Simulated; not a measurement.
Entries from a set of simulations; values are calculated unless marked as measured.

```xyz
4
Lattice="4.039 0.000 0.000 -2.020 3.498 0.000 0.000 0.000 6.931" Properties=species:S:1:pos:R:3 pbc="T T T" subject="Cd2TeO: relaxing a made-up structure" method="DFT, r2SCAN, plane-wave PAW, files of the set soft_1, scalar-relativistic, no spin, cell and ions relaxed at zero pressure; PAW set soft_1 (and 1 further level or step)" program="unnamed code" settings_of_one_run="cutoff 500 eV, 7×7×4 k-mesh, Fermi-Dirac occupations, smearing width 0.05 eV, PAW set soft 1" cost="2 runs, 47 s in all on 4 threads of Intel Xeon Platinum 8488C (Sapphire Rapids), shared host (the runs of this entry)" notes="Bands cross the Fermi level, so it is a metal or semimetal at this level. Semilocal functionals can close a small real gap, so this isn’t settled for compounds with anions. Spin-orbit coupling is left out, which can matter for elements this heavy." space_group_relaxed="P3m1" conventional_cell="a = 4.039, b = 4.039, c = 6.931 Å; α = 90.0°, β = 90.0°, γ = 120.0°" volume_per_atom="24.48 Å³ (guess 24.87)"
Te    0.000    0.000    4.503
Cd    0.000    0.000    0.429
Cd    2.020    1.166    3.036
O     2.020    1.166    0.879
```

[Logs are printed without paths, hosts, clocks, repeated set-up lines and the standing remarks that a program may print on its own settings, such as how far it seeks lower states.]

[Hosts, paths, dates, database ids (printed as entryN), source tags and the programs' standing remarks are cut or masked in the printed files.]
